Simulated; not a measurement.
Entries from a set of simulations; values are calculated unless marked as measured.

## Simulated STM of SO2 on Al(111), bridge site

The cell holds 30 atoms: 27 Al, 1 S and 2 O. Cell: a = 8.591 Å, b = 8.591 Å, c = 23.867 Å, α = 90.0°, β = 90.0°, γ = 60.0°. Vacuum lies along c.

| Property | Result |
| --- | --- |
| method | plane-wave DFT, PBE-D3(BJ), built-in PAW; Tersoff-Hamann images (and 1 further level or step) |
| program | unnamed code |
| settings of one run | cutoff 420 eV, 12×12×1 k-mesh, Fermi-Dirac occupations, smearing width 0.05 eV, surface SO2 on Al(111), bridge site, biases (-0.1, -0.5, -1, 0.1, 0.5, 1) V, heights (2.5, 4) Å |
| cost | 4 runs, 32 min in all on 4 threads of Arm Neoverse V1, shared host (the runs of this entry) |
| notes | This run has no spin polarisation although its electron count is odd. The program’s warnings: slots ram shed and xc potential rough in thin density. Windows of 0.1 eV or less hold few states of the mesh, so their images are sensitive to sampling. The in-plane cell was held at the value typed in, not relaxed. |
| work function | 5.23 eV |
| filled states, sample bias -0.1 V, setpoint the mean density at 4 Å | corrugation 1.6 Å, highest over O |
| filled states, sample bias -0.5 V, setpoint the mean density at 4 Å | corrugation 1.5 Å, highest over O |
| filled states, sample bias -1 V, setpoint the mean density at 4 Å | corrugation 1.5 Å, highest over O |
| empty states, sample bias +0.1 V, setpoint the mean density at 4 Å | corrugation 1.8 Å, highest over O |
| empty states, sample bias +0.5 V, setpoint the mean density at 4 Å | corrugation 1.5 Å, highest over O |
| empty states, sample bias +1 V, setpoint the mean density at 2.5 Å | corrugation 1.6 Å, highest over O |
| empty states, sample bias +1 V, setpoint the mean density at 4 Å | corrugation 1.2 Å, highest over O |

The bright spots lie over O in the filled states and over O in the empty states, with corrugations from 1.2 to 1.8 Å. Atoms moved by up to 1.8 Å in the relaxation, so the end structure is to be read from its coordinates and not from the name.

[Hosts, paths, dates, database ids (printed as entryN), source tags and the programs' standing remarks are cut or masked in the printed files.]
